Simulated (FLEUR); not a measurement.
# 1 ML V on Ta(001), 1 substrate layers: parallel and opposed starts, part 2 of 3

Does 1 ML V on Ta(001), 1 substrate layers prefer parallel or opposed moments?

FLEUR MaX-R8.1; PBE; all-electron FLAPW film, Dirac cores, scalar-relativistic bands.

So far, largest spin moment in the muffin-tin sphere (μB): step 2 (start 1: ferro +) 1.97; step 3 (order 2, typed as antiferro q=(0,1/2,0) +-) 1.58.

## Step 4: Run 3 (antiferro q=(1/2,1/2,0) +-)

An opposed order shows whether neighbours prefer unlike signs.

The cell is doubled to 4 atoms to hold this order. The mesh is halved along the doubled vector, so that both cells sample the same points. The k list default-1 (kpts.xml, not shown) is a Γ-centred 4×8×1 mesh.

The input, inp.xml:

```
<?xml version="1.0" encoding="UTF-8" standalone="no"?>
<fleurInput fleurInputVersion="0.39">
   <comment>
      TaV
   </comment>
   <calculationSetup>
      <cutoffs Kmax="3.6" Gmax="10.8" GmaxXC="10.8" numbands="0"/>
      <scfLoop itmax="120" minDistance="0.00002" maxIterBroyd="15" imix="Anderson" alpha="0.03" precondParam="0.0" spinf="2.0" sdNocoIR="T"/>
      <coreElectrons ctail="T" frcor="F" kcrel="0" coretail_lmax="0"/>
      <xcFunctional name="pbe" relativisticCorrections="F"/>
      <magnetism jspins="2"/>
      <soc l_soc="F" theta="0.0" phi="0.0" spav="F"/>
      <expertModes spex="0" secvar="F"/>
      <geometryOptimization l_f="F" forcealpha="1.0" forcemix="BFGS" epsdisp="0.00001" epsforce="0.00001"/>
      <ldaU l_linMix="F" mixParam="0.05" spinf="1.0"/>
   </calculationSetup>
   <cell>
      <bzIntegration valenceElectrons="80.0" mode="hist" fermiSmearingEnergy="0.00110248">
         <kPointListSelection listName="default-1"/>
         <xi:include xmlns:xi="http://www.w3.org/2001/XInclude" href="kpts.xml"> </xi:include>
      </bzIntegration>
      <xi:include xmlns:xi="http://www.w3.org/2001/XInclude" href="sym.xml"> </xi:include>
      <filmLattice scale="1.0" dVac="8.6" dTilda="11.1">
         <bravaisMatrixFilm>
            <row-1>   12.4818678201179516     0.0000000000000000</row-1>
            <row-2>    6.2409339100589758     6.2409339100589758</row-2>
         </bravaisMatrixFilm>
         <vacuumEnergyParameters vacuum="1" spinUp="-.25" spinDown="-.25"/>
         <vacuumEnergyParameters vacuum="2" spinUp="-.25" spinDown="-.25"/>
      </filmLattice>
   </cell>
   <atomSpecies>
      <species name="Tantalum (Ta)" element="Ta" atomicNumber="73">
         <mtSphere radius="2.49" gridPoints="823" logIncrement="0.016"/>
         <atomicCutoffs lmax="10" lnonsphr="8"/>
         <electronConfig flipSpins="F">
            <coreConfig>(1s1/2) (2s1/2) (2p1/2) (2p3/2) (3s1/2) (3p1/2) (3p3/2) (4s1/2) (3d3/2) (3d5/2) (4p1/2) (4p3/2) (4d3/2) (4d5/2)</coreConfig>
            <valenceConfig>(5s1/2) (5p1/2) (5p3/2) (6s1/2) (4f5/2) (4f7/2) (5d3/2) (5d5/2)</valenceConfig>
            <stateOccupation state="(5d3/2)" spinUp="0.600000" spinDown="0.600000"/>
            <stateOccupation state="(5d5/2)" spinUp="0.900000" spinDown="0.900000"/>
         </electronConfig>
         <energyParameters s="6" p="6" d="5" f="5"/>
         <lo type="SCLO" l="0" n="5" eDeriv="0"/>
         <lo type="SCLO" l="1" n="5" eDeriv="0"/>
         <lo type="SCLO" l="3" n="4" eDeriv="0"/>
      </species>
      <species name="Vanadium (1.501" element="V" atomicNumber="23">
         <mtSphere radius="2.49" gridPoints="823" logIncrement="0.015"/>
         <atomicCutoffs lmax="10" lnonsphr="8"/>
         <electronConfig flipSpins="F">
            <coreConfig>(1s1/2) (2s1/2) (2p1/2) (2p3/2)</coreConfig>
            <valenceConfig>(3s1/2) (3p1/2) (3p3/2) (4s1/2) (3d3/2) (3d5/2)</valenceConfig>
            <stateOccupation state="(3d3/2)" spinUp="0.6" spinDown="0.6"/>
            <stateOccupation state="(3d5/2)" spinUp="1.6505" spinDown="0.1495"/>
         </electronConfig>
         <energyParameters s="4" p="4" d="3" f="4"/>
         <lo type="SCLO" l="0" n="3" eDeriv="0"/>
         <lo type="SCLO" l="1" n="3" eDeriv="0"/>
      </species>
      <species name="Vanadium (-1.501" element="V" atomicNumber="23">
         <mtSphere radius="2.49" gridPoints="823" logIncrement="0.015"/>
         <atomicCutoffs lmax="10" lnonsphr="8"/>
         <electronConfig flipSpins="F">
            <coreConfig>(1s1/2) (2s1/2) (2p1/2) (2p3/2)</coreConfig>
            <valenceConfig>(3s1/2) (3p1/2) (3p3/2) (4s1/2) (3d3/2) (3d5/2)</valenceConfig>
            <stateOccupation state="(3d3/2)" spinUp="0.6" spinDown="0.6"/>
            <stateOccupation state="(3d5/2)" spinUp="0.1495" spinDown="1.6505"/>
         </electronConfig>
         <energyParameters s="4" p="4" d="3" f="4"/>
         <lo type="SCLO" l="0" n="3" eDeriv="0"/>
         <lo type="SCLO" l="1" n="3" eDeriv="0"/>
      </species>
   </atomSpecies>
   <atomGroups>
      <atomGroup species="Tantalum (Ta)">
         <filmPos label="                   1">.0000000000 .0000000000 -1.4077308190</filmPos>
         <filmPos label="                   2">1.000/2.000 .0000000000 -1.4077308190</filmPos>
         <force calculate="T" relaxXYZ="TTT"/>
      </atomGroup>
      <atomGroup species="Vanadium (1.501">
         <filmPos label="                   3">.0000000000 1.000/2.000 1.4077308190</filmPos>
         <force calculate="T" relaxXYZ="TTT"/>
      </atomGroup>
      <atomGroup species="Vanadium (-1.501">
         <filmPos label="                   4">1.000/2.000 1.000/2.000 1.4077308190</filmPos>
         <force calculate="T" relaxXYZ="TTT"/>
      </atomGroup>
   </atomGroups>
   <output dos="F" band="F" slice="F">
      <bandDOS minEnergy="-.5*Htr" maxEnergy="0.5*Htr" sigma="0.015" storeEVData="T"/>
      <plotting iplot="0" polar="F">
         <plot TwoD="T" vec1="  1.0  0.0  0.0" vec2="  0.0  1.0  0.0" vec3="  0.0  0.0  1.0" zero="  0.0  0.0 -0.5" file="plot"/>
      </plotting>
      <moessbauerParams electricFieldGradient="F" isomerShift="F" coreHyperfine="F" valenceHyperfine="F"/>
   </output>
</fleurInput>
```

The input, crystal.txt:

```
TaV
&input film=T cartesian=F /
6.60512000000  0.00000000000  0.00000000000
3.30256000000  3.30256000000  0.00000000000
0.00000000000  0.00000000000  1.00000000000
1.8897261246
1.0 1.0 1.0

4
73 0.00000000000  0.00000000000  -1.40773081900
73 0.50000000000  0.00000000000  -1.40773081900
23 0.00000000000  0.50000000000  1.40773081900 : 1.501
23 0.50000000000  0.50000000000  1.40773081900 : -1.501

&kpt div1=4 div2=8 div3=1 gamma=T /
```

Started as:

```sh
$ OMP_NUM_THREADS=1 inpgen -f crystal.txt > inpgen.log  # inp.xml is then edited as shown
$ OMP_NUM_THREADS=1 mpirun -n 4 fleur_MPI > fleur.log
```

Output:

```text
[banner, memory and clock lines left out]
Welcome to FLEUR        (www.flapw.de)
      MaX-Release 8.1          (www.max-centre.eu)

 ========== k-point set info ==========
 Selected k-point list: default-1
 k-point list type: mesh
 0 x 0 x 0
 Number of k points: 16

 [... set-up left out ...]
 Iteration:     1   Distance:      14.68872800 me/bohr^3
 Iteration:     2   Distance:      12.26556650 me/bohr^3
 Iteration:     3   Distance:      10.99977387 me/bohr^3
 Iteration:     4   Distance:       7.08991004 me/bohr^3
 Iteration:     5   Distance:       5.08630439 me/bohr^3
[...]
<sumOfEigenvalues value="   -20323.0799832900">
               <coreElectrons value="-20239.4451422611"/>
               <valenceElectrons value="-83.6348410289"/>
            </sumOfEigenvalues>
         [... left out ...]
            <freeEnergy value="-33150.5869206140"/>
            <extrapolationTo0K value="-33150.5865075671"/>
         </totalEnergy>
         <densityConvergence units="me/bohr^3">
            <chargeDensity spin="1" distance="0.0000095183"/>
            <chargeDensity spin="2" distance="0.0000068573"/>
            <overallChargeDensity distance="0.0000087636"/>
            <spinDensity distance="0.0000140869"/>
         </densityConvergence>
      </iteration>
```

The job ended after 6.2 min (4 MPI ranks of Intel Xeon 6975P-C (Granite Rapids), shared host; peak memory 0.77 GiB).

Spin moment in the muffin-tin sphere by atom:

```
atom  spin moment in the muffin-tin sphere (μB)
 Ta1                                       0.00
 Ta2                                       0.00
  V3                                       1.59
  V4                                      -1.59
```

This step gave:

```yaml
free_energy: -902073.4250 eV
program_s_band_gap_on_this_mesh_in_a_metal_only_a_level_spacing: 0 eV
magnetization: 0 μB
final_state: antiferromagnetic
```

It lies 113 meV a seeded atom over the first start, and its largest moment is 1.59 μB against 1.97 μB.

## Step 5: Start 4: no spin polarisation

Without spin polarisation no moment can form, so the difference from the other runs is what forming moments gains.

The k list default-1 (kpts.xml, not shown) is a Γ-centred 8×8×1 mesh.

inp.xml: that of step 4 with these lines changed.

```diff
@@ -10,3 +10,3 @@
       <xcFunctional name="pbe" relativisticCorrections="F"/>
-      <magnetism jspins="2"/>
+      <magnetism jspins="1"/>
       <soc l_soc="F" theta="0.0" phi="0.0" spav="F"/>
@@ -17,3 +17,3 @@
    <cell>
-      <bzIntegration valenceElectrons="80.0" mode="hist" fermiSmearingEnergy="0.00110248">
+      <bzIntegration valenceElectrons="40.0" mode="hist" fermiSmearingEnergy="0.00110248">
          <kPointListSelection listName="default-1"/>
@@ -24,4 +24,4 @@
          <bravaisMatrixFilm>
-            <row-1>   12.4818678201179516     0.0000000000000000</row-1>
-            <row-2>    6.2409339100589758     6.2409339100589758</row-2>
+            <row-1>    6.2409339100589758     0.0000000000000000</row-1>
+            <row-2>    0.0000000000000000     6.2409339100589758</row-2>
          </bravaisMatrixFilm>
@@ -46,3 +46,3 @@
       </species>
-      <species name="Vanadium (1.501" element="V" atomicNumber="23">
+      <species name="Vanadium (V)" element="V" atomicNumber="23">
          <mtSphere radius="2.49" gridPoints="823" logIncrement="0.015"/>
@@ -52,17 +52,4 @@
             <valenceConfig>(3s1/2) (3p1/2) (3p3/2) (4s1/2) (3d3/2) (3d5/2)</valenceConfig>
-            <stateOccupation state="(3d3/2)" spinUp="0.6" spinDown="0.6"/>
-            <stateOccupation state="(3d5/2)" spinUp="1.6505" spinDown="0.1495"/>
-         </electronConfig>
-         <energyParameters s="4" p="4" d="3" f="4"/>
-         <lo type="SCLO" l="0" n="3" eDeriv="0"/>
-         <lo type="SCLO" l="1" n="3" eDeriv="0"/>
-      </species>
-      <species name="Vanadium (-1.501" element="V" atomicNumber="23">
-         <mtSphere radius="2.49" gridPoints="823" logIncrement="0.015"/>
-         <atomicCutoffs lmax="10" lnonsphr="8"/>
-         <electronConfig flipSpins="F">
-            <coreConfig>(1s1/2) (2s1/2) (2p1/2) (2p3/2)</coreConfig>
-            <valenceConfig>(3s1/2) (3p1/2) (3p3/2) (4s1/2) (3d3/2) (3d5/2)</valenceConfig>
-            <stateOccupation state="(3d3/2)" spinUp="0.6" spinDown="0.6"/>
-            <stateOccupation state="(3d5/2)" spinUp="0.1495" spinDown="1.6505"/>
+            <stateOccupation state="(3d3/2)" spinUp="0.600000" spinDown="0.600000"/>
+            <stateOccupation state="(3d5/2)" spinUp="0.900000" spinDown="0.900000"/>
          </electronConfig>
@@ -76,11 +63,6 @@
          <filmPos label="                   1">.0000000000 .0000000000 -1.4077308190</filmPos>
-         <filmPos label="                   2">1.000/2.000 .0000000000 -1.4077308190</filmPos>
          <force calculate="T" relaxXYZ="TTT"/>
       </atomGroup>
-      <atomGroup species="Vanadium (1.501">
-         <filmPos label="                   3">.0000000000 1.000/2.000 1.4077308190</filmPos>
-         <force calculate="T" relaxXYZ="TTT"/>
-      </atomGroup>
-      <atomGroup species="Vanadium (-1.501">
-         <filmPos label="                   4">1.000/2.000 1.000/2.000 1.4077308190</filmPos>
+      <atomGroup species="Vanadium (V)">
+         <filmPos label="                   2">1.000/2.000 1.000/2.000 1.4077308190</filmPos>
          <force calculate="T" relaxXYZ="TTT"/>
```

The input, crystal.txt:

```
TaV
&input film=T cartesian=F /
3.30256000000  0.00000000000  0.00000000000
0.00000000000  3.30256000000  0.00000000000
0.00000000000  0.00000000000  1.00000000000
1.8897261246
1.0 1.0 1.0

2
73 0.00000000000  0.00000000000  -1.40773081900
23 0.50000000000  0.50000000000  1.40773081900

&kpt div1=8 div2=8 div3=1 gamma=T /
```

Output:

```text
[banner, memory and clock lines left out]
Welcome to FLEUR        (www.flapw.de)
      MaX-Release 8.1          (www.max-centre.eu)

 ========== k-point set info ==========
 Selected k-point list: default-1
 k-point list type: mesh
 0 x 0 x 0
 Number of k points: 16

 [... set-up left out ...]
 Iteration:     1   Distance:      15.74039126 me/bohr^3
 Iteration:     2   Distance:      13.13133978 me/bohr^3
 Iteration:     3   Distance:      11.75358630 me/bohr^3
 Iteration:     4   Distance:       6.13118401 me/bohr^3
 Iteration:     5   Distance:       5.11678662 me/bohr^3
[...]
<FermiEnergy value="-0.1340793689" units="Htr"/>
         [... left out ...]
         <totalEnergy value="   -16575.2906617599" units="Htr">
            <sumOfEigenvalues value="   -10161.9079751971">
               <coreElectrons value="-10119.9476814194"/>
               <valenceElectrons value="-41.9602937777"/>
            </sumOfEigenvalues>
         [... left out ...]
            <freeEnergy value="-16575.2911827784"/>
            <extrapolationTo0K value="-16575.2909222691"/>
         </totalEnergy>
         <densityConvergence units="me/bohr^3">
            <chargeDensity spin="1" distance="0.0000148238"/>
         </densityConvergence>
      </iteration>
```

Wall time 20 s (4 MPI ranks); peak memory 0.31 GiB; 81 s of CPU time.

Read from the output:

- free energy: -451036.6505 eV
- program's band gap on this mesh (in a metal only a level spacing): 0.02957 eV
- final state: non-magnetic (no spin polarisation)

It lies 175 meV a seeded atom over the first start.

## Step 6: A faulty input

A slip in the input shows what the program catches and what it lets pass.

The input, inp.xml:

```
<?xml version="1.0" encoding="UTF-8" standalone="no"?>
<fleurInput fleurInputVersion="0.39">
   <comment>
      TaV
   </comment>
   <calculationSetup>
      <cutoffs Kmax="3.6" Gmax="10.8" GmaxXC="10.8" numbands="0"/>
      <scfLoop itmax="6" minDistance="0.00002" maxIterBroyd="15" imix="Anderson" alpha="0.03" precondParam="0.0" spinf="2.0" sdNocoIR="T"/>
      <coreElectrons ctail="T" frcor="F" kcrel="0" coretail_lmax="0"/>
      <xcFunctional name="pbe" relativisticCorrections="F"/>
      <magnetism jspins="2"/>
      <soc l_soc="F" theta="0.0" phi="0.0" spav="F"/>
      <expertModes spex="0" secvar="F"/>
      <geometryOptimization l_f="F" forcealpha="1.0" forcemix="BFGS" epsdisp="0.00001" epsforce="0.00001"/>
      <ldaU l_linMix="F" mixParam="0.05" spinf="1.0"/>
   </calculationSetup>
   <cell>
      <bzIntegration valenceElectrons="40.0" mode="hist" fermiSmearingEnergy="0.00110248">
         <kPointListSelection listName="default-1"/>
         <xi:include xmlns:xi="http://www.w3.org/2001/XInclude" href="kpts.xml"> </xi:include>
      </bzIntegration>
      <xi:include xmlns:xi="http://www.w3.org/2001/XInclude" href="sym.xml"> </xi:include>
      <filmLattice scale="1.0" dVac="8.6" dTilda="11.1">
         <bravaisMatrixFilm>
            <row-1>    6.2409339100589758     0.0000000000000000</row-1>
            <row-2>    0.0000000000000000     6.2409339100589758</row-2>
         </bravaisMatrixFilm>
         <vacuumEnergyParameters vacuum="1" spinUp="-.25" spinDown="-.25"/>
         <vacuumEnergyParameters vacuum="2" spinUp="-.25" spinDown="-.25"/>
      </filmLattice>
   </cell>
   <atomSpecies>
      <species name="Tantalum (Ta)" element="Ta" atomicNumber="73">
         <mtSphere radius="2.49" gridPoints="823" logIncrement="0.016"/>
         <atomicCutoffs lmax="10" lnonsphr="8"/>
         <electronConfig flipSpins="F">
            <coreConfig>(1s1/2) (2s1/2) (2p1/2) (2p3/2) (3s1/2) (3p1/2) (3p3/2) (4s1/2) (3d3/2) (3d5/2) (4p1/2) (4p3/2) (4d3/2) (4d5/2)</coreConfig>
            <valenceConfig>(5s1/2) (5p1/2) (5p3/2) (6s1/2) (4f5/2) (4f7/2) (5d3/2) (5d5/2)</valenceConfig>
            <stateOccupation state="(5d3/2)" spinUp="0.600000" spinDown="0.600000"/>
            <stateOccupation state="(5d5/2)" spinUp="0.900000" spinDown="0.900000"/>
         </electronConfig>
         <energyParameters s="6" p="6" d="5" f="5"/>
         <lo type="SCLO" l="0" n="5" eDeriv="0"/>
         <lo type="SCLO" l="1" n="5" eDeriv="0"/>
         <lo type="SCLO" l="3" n="4" eDeriv="0"/>
      </species>
      <species name="Vanadium (1.501" element="V" atomicNumber="23">
         <mtSphere radius="2.49" gridPoints="823" logIncrement="0.015"/>
         <atomicCutoffs lmax="10" lnonsphr="8"/>
         <electronConfig flipSpins="F">
            <coreConfig>(1s1/2) (2s1/2) (2p1/2) (2p3/2)</coreConfig>
            <valenceConfig>(3s1/2) (3p1/2) (3p3/2) (4s1/2) (3d3/2) (3d5/2)</valenceConfig>
            <stateOccupation state="(3d3/2)" spinUp="0.6" spinDown="0.6"/>
            <stateOccupation state="(3d5/2)" spinUp="1.6505" spinDown="0.1495"/>
         </electronConfig>
         <energyParameters s="4" p="4" d="3" f="4"/>
         <lo type="SCLO" l="0" n="3" eDeriv="0"/>
         <lo type="SCLO" l="1" n="3" eDeriv="0"/>
      </species>
   </atomSpecies>
   <atomGroups>
      <atomGroup species="Tantalum (Ta)">
         <filmPos label="                   1">.0000000000 .0000000000 -1.4077308190</filmPos>
         <force calculate="T" relaxXYZ="TTT"/>
      </atomGroup>
      <atomGroup species="Vanadium (1.501">
         <filmPos label="                   2">1.000/2.000 1.000/2.000 1.4077308190</filmPos>
         <force calculate="T" relaxXYZ="TTT"/>
      </atomGroup>
   </atomGroups>
   <output dos="F" band="F" slice="F">
      <bandDOS minEnergy="-.5*Htr" maxEnergy="0.5*Htr" sigma="0.015" storeEVData="T"/>
      <plotting iplot="0" polar="F">
         <plot TwoD="T" vec1="  1.0  0.0  0.0" vec2="  0.0  1.0  0.0" vec3="  0.0  0.0  1.0" zero="  0.0  0.0 -0.5" file="plot"/>
      </plotting>
      <moessbauerParams electricFieldGradient="F" isomerShift="F" coreHyperfine="F" valenceHyperfine="F"/>
   </output>
</fleurInput>
```

The input, crystal.txt:

```
TaV
&input film=T cartesian=F /
3.30256000000  0.00000000000  0.00000000000
0.00000000000  3.30256000000  0.00000000000
0.00000000000  0.00000000000  1.00000000000
1.8897261246
1.0 1.0 1.0

2
73 0.00000000000  0.00000000000  -1.40773081900
23 0.50000000000  0.50000000000  1.40773081900 : 1.501

&kpt div1=8 div2=8 div3=1 gamma=T /
```

Output:

```text
[banner, memory and clock lines left out]
Welcome to FLEUR        (www.flapw.de)
      MaX-Release 8.1          (www.max-centre.eu)

 ========== k-point set info ==========
 Selected k-point list: default-1
 k-point list type: mesh
 0 x 0 x 0
 Number of k points: 16

 [... set-up left out ...]
 Iteration:     1   Distance:      14.78193535 me/bohr^3
 Iteration:     2   Distance:      12.03868537 me/bohr^3
 Iteration:     3   Distance:      10.91350204 me/bohr^3
 Iteration:     4   Distance:       5.92733245 me/bohr^3
 Iteration:     5   Distance:       5.09281154 me/bohr^3
 Iteration:     6   Distance:       4.59552053 me/bohr^3

 ********************************************************************
 Run finished successfully
 Stop message:
   all done
 ********************************************************************

--- out.xml (last complete iteration) ---
<iteration numberForCurrentRun="    6" overallNumber="    6">
         [... left out ...]
         <bandgap value="0.0101602099" units="eV"/>
         <sumValenceSingleParticleEnergies value="-41.6402148346" units="Htr"/>
         <FermiEnergy value="-0.1342035221" units="Htr"/>
         [... left out ...]
         <magneticMomentsInMTSpheres units="muBohr">
            <globalMagMoment atomType="1" vec="0.00000   0.00000  -0.12157"/>
            <globalMagMoment atomType="2" vec="0.00000   0.00000   1.50096"/>
         </magneticMomentsInMTSpheres>
         [... left out ...]
         <totalEnergy value="   -16575.2939570471" units="Htr">
            <sumOfEigenvalues value="   -10160.8433617865">
               <coreElectrons value="-10119.2031469519"/>
               <valenceElectrons value="-41.6402148346"/>
            </sumOfEigenvalues>
         [... left out ...]
            <freeEnergy value="-16575.2944010808"/>
            <extrapolationTo0K value="-16575.2941790640"/>
         </totalEnergy>
         <densityConvergence units="me/bohr^3">
            <chargeDensity spin="1" distance="3.1714864132"/>
            <chargeDensity spin="2" distance="2.0821665992"/>
            <overallChargeDensity distance="4.5955205330"/>
            <spinDensity distance="2.7692379209"/>
         </densityConvergence>
      </iteration>
```

It took 11 s on 4 MPI ranks; peak memory 0.35 GiB.

The run stopped without converging, so none of its numbers is a property of the system.

The fault in the input: too few SCF iterations.

After 6 cycles the density distance stands at 4.6 me/bohr³, still falling.

The limit on cycles came before convergence; raising itmax mends this.

[end of part 2 of 3]

[Logs and program files are shortened in this print: banners, set-up blocks, solver, clock and traceback lines can be left out without a mark of their own.]

[Logs are printed without paths, hosts, clocks, repeated set-up lines and the standing remarks that a program may print on its own settings, such as how far it seeks lower states.]

[Hosts, paths, dates, database ids (printed as entryN), source tags and the programs' standing remarks are cut or masked in the printed files.]

[Where a cell is said to come from a database of computed structures, the database is the Materials Project.]
